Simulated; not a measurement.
**CrGe2N4 monolayer in a perpendicular field**

Aim: how the CrGe2N4 monolayer screens a field along its normal, and what the field does to its bands. A positive field points along +c.

Program: an electronic-structure code. Level of theory: plane-wave DFT, PBE-D3(BJ), built-in PAW (set soft_1); PAW set soft_1, in the first sound run; inputs show where later runs differ. Results are calculated unless marked as measured.

## 1. Set-up

The cell holds 7 atoms: 4 N, 2 Ge and 1 Cr. Cell: a = 3.020 Å, b = 3.020 Å, c = 44.756 Å, α = 90.0°, β = 90.0°, γ = 120.0°. Vacuum lies along c.

Coordinates:

```xyz
7
Lattice="3.0200 0.0000 0.0000 -1.5100 2.6154 0.0000 0.0000 0.0000 44.7555" Properties=species:S:1:pos:R:3
N     0.0000    0.0000   18.9500
Ge    0.0000    1.7436   19.5378
N     0.0000    1.7436   21.3778
Cr    0.0000    0.0000   22.3778
N     0.0000    1.7436   23.3778
Ge    0.0000    1.7436   25.2178
N     0.0000    0.0000   25.8055
```

## 2. Relaxing the slab

The starting cell is a guess, so the in-plane lattice and the atoms are relaxed first, with the slab cut off from its images along the normal.

Input file input.yaml:

```yaml
crystal:
  lattice:
    - [3.02, 0.0, 0.0]
    - [-1.51, 2.6153967194, 0.0]
    - [0.0, 0.0, 44.7555282501]
  atoms:
    - { symbol: "N", position: [0.0, 0.0, 0.4234113805] }
    - { symbol: Ge, position: [0.3333333333, 0.6666666667, 0.4365441519] }
    - { symbol: "N", position: [0.3333333333, 0.6666666667, 0.4776563915] }
    - { symbol: Cr, position: [0.0, 0.0, 0.5] }
    - { symbol: "N", position: [0.3333333333, 0.6666666667, 0.5223436085] }
    - { symbol: Ge, position: [0.3333333333, 0.6666666667, 0.5634558481] }
    - { symbol: "N", position: [0.0, 0.0, 0.5765886195] }
  periodic: [true, true, false]
kpoints:
  mp_grid: { grid: [12, 12, 1] }
hamiltonian:
  xc: pbe
  dispersion: d3bj
  pseudopotentials: { kind: paw, paw: { folder: soft_1 } }
scf:
  occupations: { method: fermi_dirac, width: 0.05 }
  convergence: { dr2_threshold: 1.0e-09 }
relax:
  f_tol: 0.004
  max_steps: 90
  cell: {}
output:
  write_potential: true
  write_density: true
  volumetric_format: npy
```

The run is started by

```sh
> dft run input.yaml --threads 4 --pin off --max-ram 6144MiB --backend cpu --events-out ev --progress --plain --runs-dir out
```

Numbers of over 12 decimals in the logs are rounded to 6 here.

The log of the run:

```text
Warning: relax.cell: scf.convergence.dr2_threshold = 1e-9 eV is looser than the 2.46384455509e-10 eV advised for a relaxation that steers and ends on the stress (1e-10 eV for each atom of the cell: 7, times the square of relax.cell.stress_2d_tol = 0.05 N/m over 16.9 Å (the atoms' height at the walk's start and 5 Å past either face), 2.966e-2 GPa, over a crystal's default 0.05). What an SCF threshold leaves in a stress goes as its square root, and in the free energy as the threshold itself, and one threshold admits the most on a small cell: [figures from the program's tests cut] Set scf.convergence.dr2_threshold to 2.46384455509e-10 eV or tighter. [rest of the remark cut]
Engine: dft, aarch64-unknown-linux-gnu
Pseudopotentials: kind: paw
Pseudopotential: N, paw, valence charge 5, recommended cutoff 420 eV (normal), soft_1/N.paw
Pseudopotential: Ge, paw, valence charge 14, recommended cutoff 420 eV (normal), soft_1/Ge.paw
Pseudopotential: Cr, paw, valence charge 14, recommended cutoff 420 eV (normal), soft_1/Cr.paw
Functional definition: PBE
  parameter kappa = 0.804
  parameter beta = 0.066725
  exchange = pbe_x(kappa = kappa, mu = beta*pi^2/3)
  correlation = pbe_c(beta = beta)
Crystal: 7 atoms, lattice volume = 353.501 Å³
Basis set: ecut = 420 eV, 6785 PW (Γ), exchange–correlation on 48×48×600 points (8 copies of the dense FFT grid, shifted against one another)
Bands: 38, of which v1, the nominal top of the filled ones, is band 31 counted from 1 (30 counted from 0)
Symmetry: 12 space group operations
Space group: P-6m2 (ITA 187), of the structure as read, at distance tolerance 7.1e-5 Å
k-points: 19 of 144 (time reversal used)
Non-local potential: N, projectors of the file, l = 0: 2, l = 1: 2, l = 2: 1
Non-local potential: Ge, projectors of the file, l = 0: 2, l = 1: 2, l = 2: 3, l = 3: 1
Non-local potential: Cr, projectors of the file, l = 0: 3, l = 1: 2, l = 2: 3, l = 3: 1
PAW form: soft (Blöchl's): semilocal exchange-correlation on the pseudo side does not see the compensation charge
PAW one-centre angular grid: N, 110 points (default); XC on 64 Gauss nodes
PAW one-centre angular grid: Ge, 590 points (default); XC on 64 Gauss nodes
PAW one-centre angular grid: Cr, 590 points (default); XC on 64 Gauss nodes
Initial density: superposition of atomic densities (neutral atoms: chi_scale 0, normalization atom)
Initial wavefunctions: pseudopotential atomic-orbital guess
Functional: x = pbe(κ = 0.804, μ = 0.219515), c = pbe(β = 0.066725)
SCF iter   1: F=—  HF=-13517.707389 eV  |F-HF|=—  |Δ(HF+E_count)|=         —  Δρ=1.27e-1  dr2=6.58e1  ethr=3.10e-3  ⟨swp⟩=14.3  Hψ=4967  notcnv=0
preconditioner: auto → LDOS  [metal: Δε(μ)=0.021 eV  Ē_g=18.138 eV  σ=0.050 eV  W_gap=0.10  n_scr=28 (ndim 8)  ℏωp=14.5 eV  f_vac=0.767  D(μ)=1.09/eV (n_scr^D=10)  β→1.0]
SCF iter   2: F=—  HF=-13546.488475 eV  |F-HF|=—  |Δ(HF+E_count)|=    2.88e1  Δρ=3.08e-1  dr2=3.40e2  ethr=3.10e-3  ⟨swp⟩=9.4  Hψ=2861  notcnv=0  defer=26  recentre
SCF iter   3: F=—  HF=-13508.930999 eV  |F-HF|=—  |Δ(HF+E_count)|=    3.76e1  Δρ=8.00e-2  dr2=2.68e1  ethr=3.10e-3  ⟨swp⟩=7.5  Hψ=2553  notcnv=0  defer=27
SCF iter   4: F=—  HF=-13505.468201 eV  |F-HF|=—  |Δ(HF+E_count)|=    3.46e0  Δρ=3.52e-2  dr2=4.68e0  ethr=3.10e-3  ⟨swp⟩=5.3  Hψ=1937  notcnv=0  defer=21
SCF iter   5: F=—  HF=-13504.850238 eV  |F-HF|=—  |Δ(HF+E_count)|=   6.18e-1  Δρ=9.45e-3  dr2=2.65e-1  ethr=3.10e-3  ⟨swp⟩=3.7  Hψ=1428  notcnv=0  defer=22
SCF iter   6: F=—  HF=-13504.901526 eV  |F-HF|=—  |Δ(HF+E_count)|=   5.13e-2  Δρ=1.12e-2  dr2=4.50e-1  ethr=4.27e-4  ⟨swp⟩=4.2  Hψ=1850  notcnv=0  defer=20
SCF iter   7: F=—  HF=-13504.857693 eV  |F-HF|=—  |Δ(HF+E_count)|=   4.38e-2  Δρ=4.77e-3  dr2=7.65e-2  ethr=4.27e-4  ⟨swp⟩=2.8  Hψ=1122  notcnv=0  defer=20
SCF iter   8: F=—  HF=-13504.847566 eV  |F-HF|=—  |Δ(HF+E_count)|=   1.01e-2  Δρ=1.44e-3  dr2=8.78e-3  ethr=1.23e-4  ⟨swp⟩=2.9  Hψ=1392  notcnv=0  defer=19
SCF iter   9: F=—  HF=-13504.846777 eV  |F-HF|=—  |Δ(HF+E_count)|=   7.89e-4  Δρ=5.17e-4  dr2=1.14e-3  ethr=1.42e-5  ⟨swp⟩=2.6  Hψ=1196  notcnv=0  defer=19
SCF iter  10: F=—  HF=-13504.846639 eV  |F-HF|=—  |Δ(HF+E_count)|=   1.38e-4  Δρ=4.71e-5  dr2=9.61e-6  ethr=1.83e-6  ⟨swp⟩=2.7  Hψ=1190  notcnv=0  defer=19
SCF iter  11: F=—  HF=-13504.846539 eV  |F-HF|=—  |Δ(HF+E_count)|=   9.98e-5  Δρ=3.93e-5  dr2=5.64e-6  ethr=1.55e-8  ⟨swp⟩=4.2  Hψ=1779  notcnv=0  defer=19
SCF iter  12: F=—  HF=-13504.846505 eV  |F-HF|=—  |Δ(HF+E_count)|=   3.39e-5  Δρ=1.58e-5  dr2=9.45e-7  ethr=9.09e-9  ⟨swp⟩=1.6  Hψ=744  notcnv=0  defer=19
SCF iter  13: F=—  HF=-13504.846505 eV  |F-HF|=—  |Δ(HF+E_count)|=   5.68e-8  Δρ=2.14e-6  dr2=3.16e-8  ethr=1.52e-9  ⟨swp⟩=3.0  Hψ=1153  notcnv=0  defer=19
SCF iter  14: F=—  HF=-13504.846505 eV  |F-HF|=—  |Δ(HF+E_count)|=   1.45e-8  Δρ=9.87e-7  dr2=2.51e-9  ethr=5.10e-11  ⟨swp⟩=3.3  Hψ=1557  notcnv=0  defer=19
SCF iter  15: F=—  HF=-13504.846505 eV  |F-HF|=—  |Δ(HF+E_count)|=   6.73e-9  Δρ=6.62e-7  dr2=1.86e-9  ethr=1.61e-12  ⟨swp⟩=13.3  Hψ=5989  notcnv=0
SCF iter  16: F=-13504.846505 eV  HF=-13504.846505 eV  |F-HF|=5.49e-10  |Δ(HF+E_count)|=  5.49e-10  Δρ=2.20e-7  dr2=1.71e-10  ethr=1.61e-12  ⟨swp⟩=9.0  Hψ=5192  notcnv=0
SCF 1 converged in 16 iterations: F = -13504.846505 eV  dr2 = 1.71e-10
  greatest PAW one-centre occupation: 1.000 electrons in one spin orbital (limit 2), on the Cr atom at site 3 (counted from 0), in its partial waves of l = 0
relax step   1: F+E_penalty+E_count = -13504.84650533 eV  Δ(F+E_penalty+E_count) = +0.000e0 eV  max|allowed force component| = 2.050e0 eV/Å  Δτ_max = 0.0000 Å  P = -8.660 N/m  Ω = 353.501 Å³  fix = [c, alpha, beta]  reactions: c -0.000 N/m  (16 SCF iters, accepted)
Crystal: 7 atoms, lattice volume = 338.953 Å³
Basis set: ecut = 420 eV, 6497 PW (Γ), exchange–correlation on 48×48×600 points (8 copies of the dense FFT grid, shifted against one another)
Initial density: handed on by an earlier stage of this run
Initial wavefunctions: those handed on with the density
iter 1 solved again at ethr=1.18e-3 eV; its pass at ethr=3.10e-3 eV (dr2=7.31e-1 eV) is discarded
SCF iter   1: F=—  HF=-13505.549728 eV  |F-HF|=—  |Δ(HF+E_count)|=         —  Δρ=1.73e-2  dr2=7.29e-1  ethr=1.18e-3  ⟨swp⟩=2.0  Hψ=5614  notcnv=0
preconditioner: auto → LDOS  [insulator: Δε(μ)=0.163 eV  Ē_g=16.994 eV  σ=0.050 eV  W_gap=0.66  n_scr=28 (ndim 8)  ℏωp=14.8 eV  f_vac=0.766  D(μ)=0.32/eV (n_scr^D=4)  ε∞_Penn≈1.8  β→1.0]
SCF iter   2: F=—  HF=-13506.338765 eV  |F-HF|=—  |Δ(HF+E_count)|=   7.89e-1  Δρ=4.70e-2  dr2=1.20e1  ethr=1.18e-3  ⟨swp⟩=5.6  Hψ=2055  notcnv=0  defer=5  recentre
[...]
SCF iter  10: F=-13505.464663 eV  HF=-13505.464663 eV  |F-HF|=4.06e-10  |Δ(HF+E_count)|=   1.42e-8  Δρ=5.61e-7  dr2=9.16e-10  ethr=1.61e-12  ⟨swp⟩=12.8  Hψ=5939  notcnv=0
SCF 3 converged in 10 iterations: F = -13505.464663 eV  dr2 = 9.16e-10
relax step   3: F+E_penalty+E_count = -13505.46466333 eV  Δ(F+E_penalty+E_count) = -2.561e-2 eV  max|allowed force component| = 1.141e-1 eV/Å  Δτ_max = 0.0472 Å  P = +0.028 N/m  Ω = 335.400 Å³  energy of the carried Pulay correction = +8.981e-3 eV  fix = [c, alpha, beta]  reactions: c +0.000 N/m  (10 SCF iters, accepted)
[...]
relax step   4: F+E_penalty+E_count = -13505.46509559 eV  Δ(F+E_penalty+E_count) = -4.323e-4 eV  max|allowed force component| = 5.330e-2 eV/Å  Δτ_max = 0.0036 Å  P = +0.025 N/m  Ω = 335.420 Å³  energy of the carried Pulay correction = +8.971e-3 eV  fix = [c, alpha, beta]  reactions: c +0.000 N/m  (8 SCF iters, accepted)
[...]
relax step   5: F+E_penalty+E_count = -13505.46517992 eV  Δ(F+E_penalty+E_count) = -8.433e-5 eV  max|allowed force component| = 3.334e-3 eV/Å  Δτ_max = 0.0019 Å  P = +0.020 N/m  Ω = 335.497 Å³  energy of the carried Pulay correction = +8.931e-3 eV  fix = [c, alpha, beta]  reactions: c +0.000 N/m  (8 SCF iters, accepted)
[...]
relax step   6: F+E_penalty+E_count = -13505.45842931 eV  Δ(F+E_penalty+E_count) = +6.751e-3 eV  max|allowed force component| = 2.922e-3 eV/Å  Δτ_max = 0.0000 Å  P = -0.138 N/m  Ω = 335.497 Å³  fix = [c, alpha, beta]  reactions: c -0.000 N/m  stress off target by 1.38e-1 N/m on what of the cell is left free  SCF on the basis re-selected at this cell (its energy is not comparable with the rows above)  (7 SCF iters)
[...]
relax step   7: F+E_penalty+E_count = -13505.45853306 eV  Δ(F+E_penalty+E_count) = -1.038e-4 eV  max|allowed force component| = 3.614e-4 eV/Å  Δτ_max = 0.0007 Å  P = -0.004 N/m  Ω = 335.326 Å³  energy of the carried Pulay correction = +8.512e-5 eV  fix = [c, alpha, beta]  reactions: c -0.000 N/m  (7 SCF iters, accepted)
iter 1 solved again at ethr=1.53e-7 eV; its pass at ethr=3.10e-3 eV (dr2=9.50e-5 eV) is discarded
SCF iter   1: F=—  HF=-13505.458381 eV  |F-HF|=—  |Δ(HF+E_count)|=         —  Δρ=1.97e-6  dr2=4.77e-9  ethr=1.53e-7  ⟨swp⟩=6.6  Hψ=8329  notcnv=0
eigensolver tolerance schedule: the retry pair's looser diagonalisation over-reported the residual by 19890.78 of it (diagonalisation noise at 56.83 of the residual, at the tolerance the schedule requests for it); recorded, not acted on — ethr = c·dr2/N_el stays at c = 1.0e-1
preconditioner: auto → LDOS  [insulator: Δε(μ)=0.224 eV  Ē_g=16.844 eV  σ=0.050 eV  W_gap=0.79  n_scr=28 (ndim 8)  ℏωp=14.9 eV  f_vac=0.766  D(μ)=0.20/eV (n_scr^D=4)  ε∞_Penn≈1.8  β→1.0]
SCF iter   2: F=—  HF=-13505.458444 eV  |F-HF|=—  |Δ(HF+E_count)|=   6.26e-5  Δρ=3.34e-6  dr2=4.64e-8  ethr=7.70e-12  ⟨swp⟩=6.5  Hψ=3088  notcnv=0
SCF iter   3: F=—  HF=-13505.458444 eV  |F-HF|=—  |Δ(HF+E_count)|=   9.74e-9  Δρ=2.19e-6  dr2=1.89e-8  ethr=7.70e-12  ⟨swp⟩=3.1  Hψ=1428  notcnv=0
SCF iter   4: F=—  HF=-13505.458444 eV  |F-HF|=—  |Δ(HF+E_count)|=   6.78e-9  Δρ=8.36e-7  dr2=1.24e-9  ethr=7.70e-12  ⟨swp⟩=3.3  Hψ=1424  notcnv=0
SCF iter   5: F=-13505.458444 eV  HF=-13505.458444 eV  |F-HF|=1.20e-9  |Δ(HF+E_count)|=  6.26e-10  Δρ=4.69e-7  dr2=7.86e-10  ethr=1.61e-12  ⟨swp⟩=18.0  Hψ=5979  notcnv=0
SCF 8 converged in 5 iterations: F = -13505.458444 eV  dr2 = 7.86e-10
relax step   8: F+E_penalty+E_count = -13505.45844362 eV  Δ(F+E_penalty+E_count) = +8.945e-5 eV  max|allowed force component| = 3.734e-4 eV/Å  Δτ_max = 0.0000 Å  P = -0.005 N/m  Ω = 335.326 Å³  fix = [c, alpha, beta]  reactions: c -0.000 N/m  stress off target by 4.76e-3 N/m on what of the cell is left free  SCF on the basis re-selected at this cell (its energy is not comparable with the rows above)  (5 SCF iters)
basis re-selected at this cell: Δ(F+E_penalty+E_count) = +8.945e-5 eV, ΔP = -0.001 N/m vs the last step (what re-selecting the basis moved, of the pressure what is left beyond the Pulay correction that the steps carried, after the strain that the cell walked since its last selection, with what the two solves' SCF thresholds leave and, on support functions, any second-order correction that the steps lacked; it is no m [...]
WARN: The output density's exchange-correlation potential varies sharply where the density is thin. Do not read a vacuum level from v_tot or v_xc, or from such a field of the output density. On a cell that repeats whose density bears no net charge and no dipole along the vacuum's axis use v_es (v_loc + v_h of the components); under efield.dipole_correction with no amplitude use v_es + v_field, which holds any externa [...]
SCF converged after 5 iterations
Free energy (F): -13505.458444 eV
Harris-Foulkes:  -13505.458444 eV  (|F-HF|=1.20e-9)
Internal energy: -13505.456319 eV  (E = F + TS)
E sigma→0 (E₀):  -13505.457382 eV
Entropy (-TS):   -0.002124 eV (-0.303 meV/atom)
Fermi energy:    -5.735694 eV
--- Per-component energies (eV) ---
  E_band       = -1515.297484
  E_kinetic    = 999.978627
  E_local      = -387739.340020  (includes V_loc(G=0)·N_el)
  E_nonlocal   = 627.552618
  E_hartree    = 193060.315682
  E_xc         = -495.110442
  E_vxc        = -577.102524  (∫ρ·V_xc dr)
  E_paw        = -5765.147933  (= ΣΔE_a)
  E_vpaw       = -947.025973  (= ΣTr[D̂ρ^β])
  E_aug_tail   = 0.004282  (compensation charges beyond the density's cutoff)
  E_ewald      = 185807.794550
  E_disp       = -1.503682  (pairwise vdW)
  E_smearing   = -0.002124  (= −TS)
  E_closure    = 0.000000  (closes the sum)
  Σ components = -13505.458444   (vs F -13505.458444, Δ=0.00e0)
--- Forces (eV/Å), atoms counted from 1 ---
  atom   1  N     -0.00000000    -0.00000000    -0.00037344
  atom   2  Ge     0.00000000     0.00000000     0.00019828
  atom   3  N      0.00000000    -0.00000000     0.00028546
  atom   4  Cr     0.00000000    -0.00000000     0.00000000
  atom   5  N      0.00000000    -0.00000000    -0.00028546
  atom   6  Ge     0.00000000     0.00000000    -0.00019828
  atom   7  N      0.00000000    -0.00000000     0.00037344
  max |Σ_I F_I| component: 4.58e-16 eV/Å
--- 2D stress c σ (N/m, compression-positive) ---
       -0.004765       0.000000      -0.000000
        0.000000      -0.004765       0.000000
       -0.000000       0.000000      -0.000000
  P = ½ c Tr σ = -0.0048 N/m
--- Band table (eV; the first three rows and the last of 19) ---
  k-point 0: bands = [... 27 lower, -7.9811, -7.9811, -7.3663, -5.8714, -3.9375, -3.9375, -3.6519, -3.6519, ... 3 higher]
  k-point 1: bands = [... 27 lower, -8.1925, -8.0891, -7.2316, -5.8798, -4.1123, -3.9664, -3.8209, -3.7398, ... 3 higher]
  k-point 2: bands = [... 27 lower, -8.5056, -8.3637, -7.2768, -6.1293, -4.2517, -4.2213, -3.9805, -3.5387, ... 3 higher]
  k-point 18: bands = [... 27 lower, -9.3643, -8.1431, -7.6601, -6.5781, -5.6474, -4.3665, -3.6028, -3.4084, ... 3 higher]
  the weakly bound empty levels are not read free of the cell's end (no_gap_told)
--- Relaxed structure (6 steps of the walk, 6 accepted, 2 SCFs on fresh bases) ---
  F+E_penalty+E_count = -13505.45844362 eV   max|allowed force component| = 3.734e-4 eV/Å   (the final SCF, on the basis selected at the relaxed cell)
  cell:  # Å, volume = 335.3262 Å³
    - [2.941339, 0.0, 0]
    - [-1.470669, 2.547274, 0]
    - [0, 0, 44.7555282501]
  atoms:
    - { symbol: N, position: [9.700826466123845e-18, -5.3102707866852925e-17, 0.417899] }
    - { symbol: Ge, position: [0.333333, 0.666667, 0.432975] }
    - { symbol: N, position: [0.333333, 0.666667, 0.474945] }
    - { symbol: Cr, position: [1.0573552618554987e-17, -5.135725556199065e-17, 0.5] }
    - { symbol: N, position: [0.333333, 0.666667, 0.525055] }
    - { symbol: Ge, position: [0.333333, 0.666667, 0.567025] }
    - { symbol: N, position: [1.1446278770986136e-17, -4.961180325712834e-17, 0.582101] }
```

Wall time 1.9 min (4 threads of Arm Neoverse N1, shared host); peak memory 0.8 GiB.

Relaxation path:

```csv
step,energy less that of the first step (eV),largest force component (eV/Å),volume (Å³)
1,0.0000,2.0500,353.50
2,-0.5925,0.2530,338.95
3,-0.6182,0.1141,335.40
4,-0.6186,0.0533,335.42
5,-0.6187,0.0033,335.50
6*,-0.6119,0.0029,335.50
7,-0.6120,0.0004,335.33
8*,-0.6119,0.0004,335.33
```

Relaxation steps marked * repeat the geometry before them on a plane-wave basis chosen anew for their cell, so energy and pressure can jump there.

The run keeps the 12 symmetry operations that it works with, so distortions that break them were not tested.

```csv
cell as run,before,after,change
a (Å),3.020,2.941,-2.6 %
b (Å),3.020,2.941,-2.6 %
```

The atoms that moved most (Å, along periodic axes as changes of fractional coordinates times the final cell, across vacuum about the mean position):

```csv
atom,dx,dy,dz,length
N1,0.000,0.000,-0.247,0.247
N7,0.000,0.000,0.247,0.247
Ge2,0.000,0.000,-0.160,0.160
Ge6,0.000,0.000,0.160,0.160
N5,0.000,0.000,0.121,0.121
N3,0.000,0.000,-0.121,0.121
```

The relaxed structure:

```xyz
7
Lattice="2.9413 0.0000 0.0000 -1.4707 2.5473 0.0000 0.0000 0.0000 44.7555" Properties=species:S:1:pos:R:3
N     0.0000    0.0000   18.7033
Ge    0.0000    1.6982   19.3780
N     0.0000    1.6982   21.2564
Cr    0.0000    0.0000   22.3778
N     0.0000    1.6982   23.4991
Ge    0.0000    1.6982   25.3775
N     0.0000    0.0000   26.0522
```

Numbers from this step:

* energy at zero smearing: -13505.4574 eV

The lattice constant a goes from 3.020 to 2.941 Å.

(Part 1 of 4 ends here.)

[Logs are printed without paths, hosts, clocks, repeated set-up lines and the standing remarks that a program may print on its own settings, such as how far it seeks lower states.]

[Hosts, paths, dates, database ids (printed as entryN), source tags and the programs' standing remarks are cut or masked in the printed files.]

[Maps of the electrostatic potential energy from the program leave out the sawtooth potential of an applied field or a dipole correction, so their vacuum need not be flat; planar profiles and work functions include it.]
